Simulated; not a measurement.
## Phonon-limited resistivity of AgMoAu in the AlB2 type

Aim: how strongly do electrons couple to phonons in AgMoAu in the AlB2 type, and what resistivity does that give?

Method: DFT PBE, scalar-relativistic, plane waves, PAW; PAW set soft_1.

The structure was built from a prototype and need not be the compound's stable phase.

### 1. Starting point

It takes space group P-6m2 (No. 187, hexagonal). Conventional cell: a = 3.795 Å, b = 3.795 Å, c = 3.985 Å, α = 90.00°, β = 90.00°, γ = 120.00°. Nearest to Mo lie 6 Au at 2.96 Å and 6 Ag at 2.96 Å. Ag has 3 Au at 2.19 Å and 6 Mo at 2.96 Å nearest. Nearest to Au lie 3 Ag at 2.19 Å and 6 Mo at 2.96 Å. Farther neighbours are not listed.

### 2. Rough relaxation

Large forces or a large pressure at the start call for a first relaxation with loose thresholds.

File input.yaml:

```yaml
crystal:
  lattice:
    - [3.7953, 0.0, 0.0]
    - [-1.89765, 3.28683, 0.0]
    - [0.0, 0.0, 3.98507]
  atoms:
    - { symbol: Mo, position: [0.0, 0.0, 0.0] }
    - { symbol: Ag, position: [0.33333333, 0.66666667, 0.5] }
    - { symbol: Au, position: [0.66666667, 0.33333333, 0.5] }
kpoints:
  mp_grid: { grid: [6, 6, 6] }
hamiltonian:
  xc: pbe
  pseudopotentials: { kind: paw, paw: { folder: soft_1 } }
scf:
  occupations: { method: gaussian, width: 0.1 }
output:
  forces: true
  stress: true
  eigenvalues: true
relax:
  adjacent_minimum: "off"
  f_tol: 0.05
  max_steps: 80
  cell: { stress_tol: 0.5 }
```

Command:

```sh
> dft run input.yaml --threads 4 --pin off --max-ram 12288MiB --backend cpu --events-out ev --progress --plain --runs-dir out
```

Numbers of over 12 decimals in the logs are rounded to 6 here.

The program printed:

```text
The last accepted step is kept in <dir> (removed where the run ends without a failure and the disk answers)
Engine: dft, aarch64-unknown-linux-gnu
Pseudopotentials: kind: paw
Pseudopotential: Mo, paw, valence charge 14, recommended cutoff 420 eV (normal), soft_1/Mo.paw
Pseudopotential: Ag, paw, valence charge 19, recommended cutoff 420 eV (normal), soft_1/Ag.paw
Pseudopotential: Au, paw, valence charge 19, recommended cutoff 420 eV (normal), soft_1/Au.paw
Functional definition: PBE
  parameter kappa = 0.804
  parameter beta = 0.066725
  exchange = pbe_x(kappa = kappa, mu = beta*pi^2/3)
  correlation = pbe_c(beta = beta)
Crystal: 3 atoms, lattice volume = 49.712 Å³
Basis set: ecut = 420 eV, 985 PW (Γ), exchange–correlation on 54×54×54 points (8 copies of the dense FFT grid, shifted against one another)
Bands: 32, of which v1, the nominal top of the filled ones, is band 26 counted from 1 (25 counted from 0)
Symmetry: 12 space group operations
Space group: P-6m2 (ITA 187), of the structure as read, at distance tolerance 3.7e-5 Å
k-points: 28 of 216 (time reversal used)
Non-local potential: Mo, projectors of the file, l = 0: 3, l = 1: 2, l = 2: 2, l = 3: 1
Non-local potential: Ag, projectors of the file, l = 0: 3, l = 1: 2, l = 2: 2, l = 3: 1
Non-local potential: Au, projectors of the file, l = 0: 3, l = 1: 2, l = 2: 2, l = 3: 1
PAW form: soft (Blöchl's): semilocal exchange-correlation on the pseudo side does not see the compensation charge
PAW one-centre angular grid: Mo, 590 points (default); XC on 64 Gauss nodes
PAW one-centre angular grid: Ag, 590 points (default); XC on 64 Gauss nodes
PAW one-centre angular grid: Au, 590 points (default); XC on 64 Gauss nodes
Initial density: superposition of atomic densities (chi_scale 0.1, normalization cell, long waves kept (reshape's long-wave potential 0.00 eV rms))
Initial wavefunctions: pseudopotential atomic-orbital guess
Functional: x = pbe(κ = 0.804, μ = 0.219515), c = pbe(β = 0.066725)
SCF iter   1: F=—  HF=-25692.708297 eV  |F-HF|=—  |Δ(HF+E_count)|=         —  Δρ=1.39e-1  dr2=1.44e1  ethr=3.10e-3  ⟨swp⟩=5.1  Hψ=3116  notcnv=0
preconditioner: auto → Kerker (q_TF=auto, 2.749 Å⁻¹)  [metal: Δε(μ)=0.031 eV  Ē_g=8.222 eV  σ=0.100 eV  W_gap=0.17  n_scr=20 (ndim 8)  ℏωp=27.9 eV  f_vac=0.000  D(μ)=6.77/eV (n_scr^D=96)]
SCF iter   2: F=—  HF=-25690.746424 eV  |F-HF|=—  |Δ(HF+E_count)|=    1.96e0  Δρ=6.67e-2  dr2=3.50e0  ethr=3.10e-3  ⟨swp⟩=2.2  Hψ=1554  notcnv=0  defer=26
SCF iter   3: F=—  HF=-25690.037327 eV  |F-HF|=—  |Δ(HF+E_count)|=   7.09e-1  Δρ=1.66e-2  dr2=2.61e-1  ethr=3.10e-3  ⟨swp⟩=2.2  Hψ=1417  notcnv=0  defer=26
SCF iter   4: F=—  HF=-25689.990112 eV  |F-HF|=—  |Δ(HF+E_count)|=   4.72e-2  Δρ=4.97e-3  dr2=2.73e-2  ethr=5.02e-4  ⟨swp⟩=1.9  Hψ=1170  notcnv=0  defer=29
SCF iter   5: F=—  HF=-25689.985242 eV  |F-HF|=—  |Δ(HF+E_count)|=   4.87e-3  Δρ=2.34e-3  dr2=3.74e-3  ethr=5.24e-5  ⟨swp⟩=2.2  Hψ=1202  notcnv=0  defer=29
SCF iter   6: F=—  HF=-25689.984473 eV  |F-HF|=—  |Δ(HF+E_count)|=   7.69e-4  Δρ=6.18e-4  dr2=3.18e-4  ethr=7.19e-6  ⟨swp⟩=2.7  Hψ=1480  notcnv=0  defer=29
SCF iter   7: F=—  HF=-25689.984428 eV  |F-HF|=—  |Δ(HF+E_count)|=   4.55e-5  Δρ=1.74e-4  dr2=1.95e-5  ethr=6.12e-7  ⟨swp⟩=2.4  Hψ=1265  notcnv=0  defer=29
SCF iter   8: F=—  HF=-25689.984453 eV  |F-HF|=—  |Δ(HF+E_count)|=   2.53e-5  Δρ=3.80e-5  dr2=7.33e-7  ethr=3.76e-8  ⟨swp⟩=2.2  Hψ=1339  notcnv=0  defer=29
SCF iter   9: F=—  HF=-25689.984453 eV  |F-HF|=—  |Δ(HF+E_count)|=   1.60e-8  Δρ=1.42e-5  dr2=1.25e-7  ethr=1.92e-10  ⟨swp⟩=9.9  Hψ=3682  notcnv=0
SCF iter  10: F=-25689.984453 eV  HF=-25689.984453 eV  |F-HF|=1.23e-8  |Δ(HF+E_count)|=   3.99e-9  Δρ=5.88e-6  dr2=1.75e-8  ethr=1.92e-10  ⟨swp⟩=4.0  Hψ=2787  notcnv=0
SCF 1 converged in 10 iterations: F = -25689.984453 eV  dr2 = 1.75e-8
  greatest PAW one-centre occupation: 1.001 electrons in one spin orbital (limit 2), on the Ag atom at site 1 (counted from 0), in its partial waves of l = 0
relax step   1: F+E_penalty+E_count = -25689.98445310 eV  Δ(F+E_penalty+E_count) = +0.000e0 eV  max|allowed force component| = 4.117e-16 eV/Å  Δτ_max = 0.0000 Å  P = +60.829 GPa  Ω = 49.712 Å³  (10 SCF iters, dr2 threshold 1.00e-7 eV, accepted)
Crystal: 3 atoms, lattice volume = 54.294 Å³
Basis set: ecut = 420 eV, 1081 PW (Γ), exchange–correlation on 54×54×54 points (8 copies of the dense FFT grid, shifted against one another)
Initial density: handed on by an earlier stage of this run
Initial wavefunctions: those handed on with the density
iter 1 solved again at ethr=2.14e-4 eV; its pass at ethr=3.10e-3 eV (dr2=1.11e-1 eV) is discarded
SCF iter   1: F=—  HF=-25692.207770 eV  |F-HF|=—  |Δ(HF+E_count)|=         —  Δρ=9.63e-3  dr2=1.11e-1  ethr=2.14e-4  ⟨swp⟩=1.0  Hψ=4598  notcnv=0
preconditioner: auto → Kerker (q_TF=auto, 2.709 Å⁻¹)  [metal: Δε(μ)=0.029 eV  Ē_g=7.747 eV  σ=0.100 eV  W_gap=0.16  n_scr=20 (ndim 8)  ℏωp=26.7 eV  f_vac=0.000  D(μ)=4.53/eV (n_scr^D=58)]
SCF iter   2: F=—  HF=-25692.195030 eV  |F-HF|=—  |Δ(HF+E_count)|=   1.27e-2  Δρ=5.38e-3  dr2=3.79e-2  ethr=2.14e-4  ⟨swp⟩=1.0  Hψ=896  notcnv=0
SCF iter   3: F=—  HF=-25692.187643 eV  |F-HF|=—  |Δ(HF+E_count)|=   7.39e-3  Δρ=1.24e-3  dr2=1.62e-3  ethr=7.29e-5  ⟨swp⟩=1.3  Hψ=909  notcnv=0
SCF iter   4: F=—  HF=-25692.187252 eV  |F-HF|=—  |Δ(HF+E_count)|=   3.91e-4  Δρ=5.85e-4  dr2=2.30e-4  ethr=3.12e-6  ⟨swp⟩=1.9  Hψ=1125  notcnv=0
SCF iter   5: F=—  HF=-25692.187211 eV  |F-HF|=—  |Δ(HF+E_count)|=   4.07e-5  Δρ=1.48e-4  dr2=1.66e-5  ethr=4.43e-7  ⟨swp⟩=2.5  Hψ=1339  notcnv=0
SCF iter   6: F=—  HF=-25692.187210 eV  |F-HF|=—  |Δ(HF+E_count)|=   1.63e-6  Δρ=5.28e-5  dr2=1.78e-6  ethr=3.20e-8  ⟨swp⟩=2.1  Hψ=1206  notcnv=0
SCF iter   7: F=-25692.187210 eV  HF=-25692.187210 eV  |F-HF|=8.95e-8  |Δ(HF+E_count)|=   1.60e-7  Δρ=1.87e-5  dr2=1.55e-7  ethr=5.77e-10  ⟨swp⟩=6.0  Hψ=3437  notcnv=0
SCF 2 converged in 7 iterations: F = -25692.187210 eV  dr2 = 1.55e-7
  greatest PAW one-centre occupation: 1.002 electrons in one spin orbital (limit 2), on the Ag atom at site 1 (counted from 0), in its partial waves of l = 0
relax step   2: F+E_penalty+E_count = -25692.18720951 eV  Δ(F+E_penalty+E_count) = -2.203e0 eV  max|allowed force component| = 3.809e-16 eV/Å  Δτ_max = 0.0000 Å  P = +26.490 GPa  Ω = 54.294 Å³  energy of the carried Pulay correction = -2.945e-3 eV  (7 SCF iters, dr2 threshold 3.00e-7 eV, accepted)
Crystal: 3 atoms, lattice volume = 55.726 Å³
Basis set: ecut = 420 eV, 1105 PW (Γ), exchange–correlation on 54×54×54 points (8 copies of the dense FFT grid, shifted against one another)
[...]
SCF 3 converged in 7 iterations: F = -25693.522720 eV  dr2 = 2.40e-8
relax step   3: F+E_penalty+E_count = -25693.52271964 eV  Δ(F+E_penalty+E_count) = -1.336e0 eV  max|allowed force component| = 3.855e-17 eV/Å  Δτ_max = 0.0000 Å  P = +11.151 GPa  Ω = 55.726 Å³  energy of the carried Pulay correction = -4.093e-3 eV  (7 SCF iters, dr2 threshold 3.00e-7 eV, accepted)
[... from here on, the SCF cycles and remarks between the steps are left out ...]
relax step   4: F+E_penalty+E_count = -25694.31687217 eV  Δ(F+E_penalty+E_count) = -7.942e-1 eV  max|allowed force component| = 3.855e-17 eV/Å  Δτ_max = 0.0000 Å  P = +4.300 GPa  Ω = 55.583 Å³  energy of the carried Pulay correction = -4.298e-3 eV  (6 SCF iters, dr2 threshold 3.00e-7 eV, accepted)
relax step   5: F+E_penalty+E_count = -25694.95681350 eV  Δ(F+E_penalty+E_count) = -6.399e-1 eV  max|allowed force component| = 2.190e-16 eV/Å  Δτ_max = 0.0000 Å  P = +0.929 GPa  Ω = 54.522 Å³  energy of the carried Pulay correction = -3.950e-3 eV  (7 SCF iters, dr2 threshold 3.00e-7 eV, accepted)
relax step   6: F+E_penalty+E_count = -25695.50945535 eV  Δ(F+E_penalty+E_count) = -5.526e-1 eV  max|allowed force component| = 3.778e-16 eV/Å  Δτ_max = 0.0000 Å  P = +0.229 GPa  Ω = 52.873 Å³  energy of the carried Pulay correction = -3.220e-3 eV  (7 SCF iters, dr2 threshold 3.00e-7 eV, accepted)
relax step   7: F+E_penalty+E_count = -25696.00469340 eV  Δ(F+E_penalty+E_count) = -4.952e-1 eV  max|allowed force component| = 1.784e-16 eV/Å  Δτ_max = 0.0000 Å  P = -1.022 GPa  Ω = 51.532 Å³  energy of the carried Pulay correction = -2.669e-3 eV  (7 SCF iters, dr2 threshold 3.00e-7 eV, accepted)
relax step   8: F+E_penalty+E_count = -25696.34527027 eV  Δ(F+E_penalty+E_count) = -3.406e-1 eV  max|allowed force component| = 3.084e-17 eV/Å  Δτ_max = 0.0000 Å  P = +2.210 GPa  Ω = 49.403 Å³  energy of the carried Pulay correction = -1.561e-3 eV  (6 SCF iters, dr2 threshold 3.00e-7 eV, accepted)
relax step   9: F+E_penalty+E_count = -25696.38362275 eV  Δ(F+E_penalty+E_count) = -3.835e-2 eV  max|allowed force component| = 1.012e-16 eV/Å  Δτ_max = 0.0000 Å  P = +6.521 GPa  Ω = 48.044 Å³  energy of the carried Pulay correction = -9.342e-4 eV  (7 SCF iters, dr2 threshold 3.00e-7 eV, accepted)
relax step  10: F+E_penalty+E_count = -25696.44564242 eV  Δ(F+E_penalty+E_count) = -6.202e-2 eV  max|allowed force component| = 4.163e-17 eV/Å  Δτ_max = 0.0000 Å  P = -2.163 GPa  Ω = 49.981 Å³  energy of the carried Pulay correction = -2.086e-3 eV  (7 SCF iters, dr2 threshold 3.00e-7 eV, accepted)
relax step  11: F+E_penalty+E_count = -25696.45103383 eV  Δ(F+E_penalty+E_count) = -5.391e-3 eV  max|allowed force component| = 7.247e-17 eV/Å  Δτ_max = 0.0000 Å  P = +0.289 GPa  Ω = 49.376 Å³  energy of the carried Pulay correction = -1.718e-3 eV  (6 SCF iters, dr2 threshold 3.00e-7 eV, accepted)
relax step  12: F+E_penalty+E_count = -25696.57305436 eV  Δ(F+E_penalty+E_count) = -1.220e-1 eV  max|allowed force component| = 8.481e-17 eV/Å  Δτ_max = 0.0000 Å  P = +4.213 GPa  Ω = 49.376 Å³  stress off target by 6.00e0 GPa  SCF on the basis re-selected at this cell (its energy is not comparable with the rows above)  (7 SCF iters)
relax step  13: F+E_penalty+E_count = -25696.59910200 eV  Δ(F+E_penalty+E_count) = -2.605e-2 eV  max|allowed force component| = 6.399e-17 eV/Å  Δτ_max = 0.0000 Å  P = +0.718 GPa  Ω = 50.402 Å³  energy of the carried Pulay correction = -4.794e-4 eV  (7 SCF iters, dr2 threshold 3.00e-7 eV, accepted)
relax step  14: F+E_penalty+E_count = -25696.60059790 eV  Δ(F+E_penalty+E_count) = -1.496e-3 eV  max|allowed force component| = 5.166e-17 eV/Å  Δτ_max = 0.0000 Å  P = +0.120 GPa  Ω = 50.621 Å³  energy of the carried Pulay correction = -5.796e-4 eV  (5 SCF iters, dr2 threshold 3.00e-7 eV, accepted)
iter 1 solved again at ethr=1.48e-8 eV; its pass at ethr=3.10e-3 eV (dr2=7.71e-6 eV) is discarded
SCF iter   1: F=—  HF=-25696.601087 eV  |F-HF|=—  |Δ(HF+E_count)|=         —  Δρ=1.35e-4  dr2=5.35e-7  ethr=1.48e-8  ⟨swp⟩=3.0  Hψ=5424  notcnv=0
preconditioner: auto → Kerker (q_TF=auto, 2.741 Å⁻¹)  [metal: Δε(μ)=0.030 eV  Ē_g=8.018 eV  σ=0.100 eV  W_gap=0.17  n_scr=14 (ndim 8)  ℏωp=27.6 eV  f_vac=0.000  D(μ)=3.35/eV (n_scr^D=32)]
SCF iter   2: F=—  HF=-25696.601096 eV  |F-HF|=—  |Δ(HF+E_count)|=   9.29e-6  Δρ=6.91e-5  dr2=1.68e-7  ethr=1.03e-9  ⟨swp⟩=2.1  Hψ=1623  notcnv=0
SCF iter   3: F=—  HF=-25696.601102 eV  |F-HF|=—  |Δ(HF+E_count)|=   5.71e-6  Δρ=8.60e-6  dr2=1.35e-8  ethr=3.23e-10  ⟨swp⟩=2.6  Hψ=1537  notcnv=0
SCF iter   4: F=-25696.601102 eV  HF=-25696.601102 eV  |F-HF|=3.75e-10  |Δ(HF+E_count)|=   4.81e-8  Δρ=1.61e-6  dr2=1.60e-9  ethr=5.77e-12  ⟨swp⟩=5.0  Hψ=3194  notcnv=0
SCF 15 converged in 4 iterations: F = -25696.601102 eV  dr2 = 1.60e-9
relax step  15: F+E_penalty+E_count = -25696.60110163 eV  Δ(F+E_penalty+E_count) = -5.037e-4 eV  max|allowed force component| = 4.549e-17 eV/Å  Δτ_max = 0.0000 Å  P = +0.112 GPa  Ω = 50.621 Å³  stress off target by 1.12e-1 GPa  SCF on the basis re-selected at this cell (its energy is not comparable with the rows above)  (4 SCF iters)
basis re-selected at this cell: Δ(F+E_penalty+E_count) = -5.037e-4 eV, ΔP = -0.008 GPa vs the last step (what re-selecting the basis moved, of the pressure what is left beyond the Pulay correction that the steps carried, after the strain that the cell walked since its last selection, with what the two solves' SCF thresholds leave and, on support functions, any second-order correction that the steps lacked; it is no m [...]
SCF converged after 4 iterations
Free energy (F): -25696.601102 eV
Harris-Foulkes:  -25696.601102 eV  (|F-HF|=3.75e-10)
Internal energy: -25696.584355 eV  (E = F + TS)
E sigma→0 (E₀):  -25696.592728 eV
Entropy (-TS):   -0.016746 eV (-5.582 meV/atom)
Fermi energy:    19.530601 eV
--- Per-component energies (eV) ---
  E_band       = -520.673780
  E_kinetic    = 1462.790004
  E_local      = -4759.124174  (includes V_loc(G=0)·N_el)
  E_nonlocal   = 277.403518
  E_hartree    = 2115.819992
  E_xc         = -550.013631
  E_vxc        = -681.868807  (∫ρ·V_xc dr)
  E_paw        = -16896.221972  (= ΣΔE_a)
  E_vpaw       = -1051.515909  (= ΣTr[D̂ρ^β])
  E_aug_tail   = 0.002053  (compensation charges beyond the density's cutoff)
  E_ewald      = -7347.240147
  E_smearing   = -0.016746  (= −TS)
  E_closure    = 0.000000  (closes the sum)
  Σ components = -25696.601102   (vs F -25696.601102, Δ=0.00e0)
--- Forces (eV/Å), atoms counted from 1 ---
  atom   1  Mo     0.00000000    -0.00000000     0.00000000
  atom   2  Ag    -0.00000000     0.00000000    -0.00000000
  atom   3  Au     0.00000000    -0.00000000     0.00000000
  max |Σ_I F_I| component: 3.01e-17 eV/Å
--- Stress (GPa, compression-positive) ---
        0.111772       0.000000       0.000000
        0.000000       0.111772      -0.000000
        0.000000      -0.000000       0.112346
  P = ⅓ Tr σ = 0.1120 GPa (1.120 kbar)
--- Band table (eV; the first three rows and the last of 28) ---
  k-point 0: bands = [... 22 lower, 16.3265, 16.3475, 17.2020, 17.2020, 21.3830, 21.3830, 23.0200, 24.6902, ... 2 higher]
  k-point 1: bands = [... 22 lower, 15.7542, 17.5106, 18.2508, 18.2508, 20.2932, 20.2932, 23.2580, 25.9325, ... 2 higher]
  k-point 2: bands = [... 22 lower, 16.1754, 19.0807, 19.0807, 19.6439, 19.6439, 20.0514, 24.0548, 25.5959, ... 2 higher]
  k-point 27: bands = [... 22 lower, 17.8353, 18.5453, 18.5547, 18.6484, 21.2303, 21.4719, 22.6561, 23.2656, ... 2 higher]
--- Relaxed structure (13 steps of the walk, 13 accepted, 2 SCFs on fresh bases) ---
  F+E_penalty+E_count = -25696.60110163 eV   max|allowed force component| = 4.549e-17 eV/Å   (the final SCF, on the basis selected at the relaxed cell)
  cell:  # Å, volume = 50.6206 Å³
    - [4.686536, 0, 0]
    - [-2.343268, 4.058659, -5.921165560588219e-18]
    - [0, -7.179036587507376e-18, 2.661296]
  atoms:
    - { symbol: Mo, position: [0, 0, 0] }
    - { symbol: Ag, position: [0.333333, 0.666667, 0.5] }
    - { symbol: Au, position: [0.666667, 0.333333, 0.5] }
```

Wall time 22 s (4 threads of Arm Neoverse V1, shared host); peak memory 0.41 GiB; 81 s of CPU time.

Relaxation path:

| step | energy less that of the first step (eV) | largest force component (eV/Å) | pressure (GPa) | volume (Å³) |
| --- | --- | --- | --- | --- |
| 1 | 0.0000 | 0.0000 | 60.83 | 49.71 |
| 2 | -2.2028 | 0.0000 | 26.49 | 54.29 |
| 3 | -3.5383 | 0.0000 | 11.15 | 55.73 |
| 4 | -4.3324 | 0.0000 | 4.30 | 55.58 |
| 5 | -4.9724 | 0.0000 | 0.93 | 54.52 |
| 6 | -5.5250 | 0.0000 | 0.23 | 52.87 |
| 7 | -6.0202 | 0.0000 | -1.02 | 51.53 |
| 8 | -6.3608 | 0.0000 | 2.21 | 49.40 |
| 9 | -6.3992 | 0.0000 | 6.52 | 48.04 |
| 10 | -6.4612 | 0.0000 | -2.16 | 49.98 |
| 11 | -6.4666 | 0.0000 | 0.29 | 49.38 |
| 12* | -6.5886 | 0.0000 | 4.21 | 49.38 |
| 13 | -6.6146 | 0.0000 | 0.72 | 50.40 |
| 14 | -6.6161 | 0.0000 | 0.12 | 50.62 |
| 15* | -6.6166 | 0.0000 | 0.11 | 50.62 |

Relaxation steps marked * repeat the geometry before them on a plane-wave basis chosen anew for their cell, so energy and pressure can jump there.

Forces are held to the 12 operations that the run works with; a distortion that breaks them can't arise in this run.

| cell as run | before | after | change |
| --- | --- | --- | --- |
| a (Å) | 3.795 | 4.687 | +23.5 % |
| b (Å) | 3.795 | 4.687 | +23.5 % |
| c (Å) | 3.985 | 2.661 | -33.2 % |
| volume (Å³/atom) | 16.57 | 16.87 | +1.8 % |

The relaxed structure:

```
Mo Ag Au
1.0
     4.68654    0.00000    0.00000
    -2.34327    4.05866    0.00000
     0.00000    0.00000    2.66130
Mo Ag Au
1 1 1
Direct
  0.00000 0.00000 0.00000
  0.33333 0.66667 0.50000
  0.66667 0.33333 0.50000
```

This step gave:

| Property | Result |
| --- | --- |
| pressure | 0.1120 GPa |
| volume per atom | 16.87 Å³/atom |
| metallic on mesh | yes |
| gap on the k-mesh | 0 eV |

The largest force is now zero by symmetry and the largest stress component 0.11 GPa.

### 3. Relaxing cell and atoms

Lattice constant and positions set the bands and the force constants, so the cell is relaxed first.

input.yaml, the sections that differ from step 2:

```yaml
crystal:
  lattice:
    - [4.6865356405, 0.0, 0.0]
    - [-2.3432678202, 4.0586589204, 0.0]
    - [0.0, 0.0, 2.6612961587]
  atoms:
    - { symbol: Mo, position: [0.0, 0.0, 0.0] }
    - { symbol: Ag, position: [0.3333333333, 0.6666666667, 0.5] }
    - { symbol: Au, position: [0.6666666667, 0.3333333333, 0.5] }
kpoints:
  mp_grid: { grid: [9, 9, 12] }
relax:
  adjacent_minimum: "off"
  f_tol: 0.005
  max_steps: 80
  cell: { stress_tol: 0.05 }
# hamiltonian, scf, output: as in step 2
```

The program printed:

```text
[the first part of the log is left out]
  E_vxc        = -681.839396  (∫ρ·V_xc dr)
  E_paw        = -16896.091344  (= ΣΔE_a)
  E_vpaw       = -1051.306033  (= ΣTr[D̂ρ^β])
  E_aug_tail   = 0.002062  (compensation charges beyond the density's cutoff)
  E_ewald      = -7346.581684
  E_smearing   = -0.012898  (= −TS)
  E_closure    = 0.000000  (closes the sum)
  Σ components = -25696.590915   (vs F -25696.590915, Δ=0.00e0)
[...]
--- Stress (GPa, compression-positive) ---
        0.001459       0.000000       0.000000
        0.000000       0.001459       0.000000
        0.000000       0.000000      -0.004023
  P = ⅓ Tr σ = -0.0004 GPa (-0.004 kbar)
--- Band table (eV; the first three rows and the last of 84) ---
[...]
--- Relaxed structure (5 steps of the walk, 5 accepted, 1 SCFs on fresh bases) ---
[...]
cell:  # Å, volume = 50.6636 Å³
    - [4.666990, -2.8747281711197123e-11, 4.404478402822199e-19]
    - [-2.333495, 4.041732, -2.2022392013876143e-19]
    - [2.501127133917994e-19, 0, 2.685912]
  atoms:
    - { symbol: Mo, position: [0, 0, 0] }
    - { symbol: Ag, position: [0.333333, 0.666667, 0.5] }
    - { symbol: Au, position: [0.666667, 0.333333, 0.5] }
```

It took 24 s on 4 threads; peak memory 0.5 GiB; 92 s of CPU time.

Step by step:

| step | energy less that of the first step (eV) | largest force component (eV/Å) | pressure (GPa) | volume (Å³) |
| --- | --- | --- | --- | --- |
| 1 | 0.0000 | 0.0000 | 0.50 | 50.62 |
| 2 | -0.0036 | 0.0000 | -0.24 | 50.69 |
| 3 | -0.0061 | 0.0000 | -0.09 | 50.69 |
| 4 | -0.0061 | 0.0000 | 0.06 | 50.64 |
| 5 | -0.0061 | 0.0000 | 0.00 | 50.66 |
| 6 | -0.0061 | 0.0000 | 0.00 | 50.66 |

The log counts 1 steps on a newly chosen plane-wave basis, not all of them marked here; energy and pressure can jump at such steps.

| conventional cell, symmetrised | before | after | change |
| --- | --- | --- | --- |
| a (Å) | 4.687 | 4.667 | -0.4 % |
| b (Å) | 4.687 | 4.667 | -0.4 % |
| c (Å) | 2.661 | 2.686 | +0.9 % |
| volume (Å³/atom) | 16.87 | 16.89 | +0.1 % |

The relaxed structure:

```xyz
3
Lattice="4.6670 0.0000 0.0000 -2.3335 4.0417 0.0000 0.0000 0.0000 2.6859" Properties=species:S:1:pos:R:3 pbc="T T T"
Mo    0.0000    0.0000    0.0000
Ag    0.0000    2.6945    1.3430
Au    2.3335    1.3472    1.3430
```

Numbers from this step:

```yaml
pressure: -3.68e-4 GPa
volume_per_atom: 16.89 Å³/atom
```

The largest force is now zero by symmetry and the largest stress component 0.0040 GPa.

[end of part 1 of 3]

[Logs are printed without paths, hosts, clocks, repeated set-up lines and the standing remarks that a program may print on its own settings, such as how far it seeks lower states.]

[Hosts, paths, dates, database ids (printed as entryN), source tags and the programs' standing remarks are cut or masked in the printed files.]
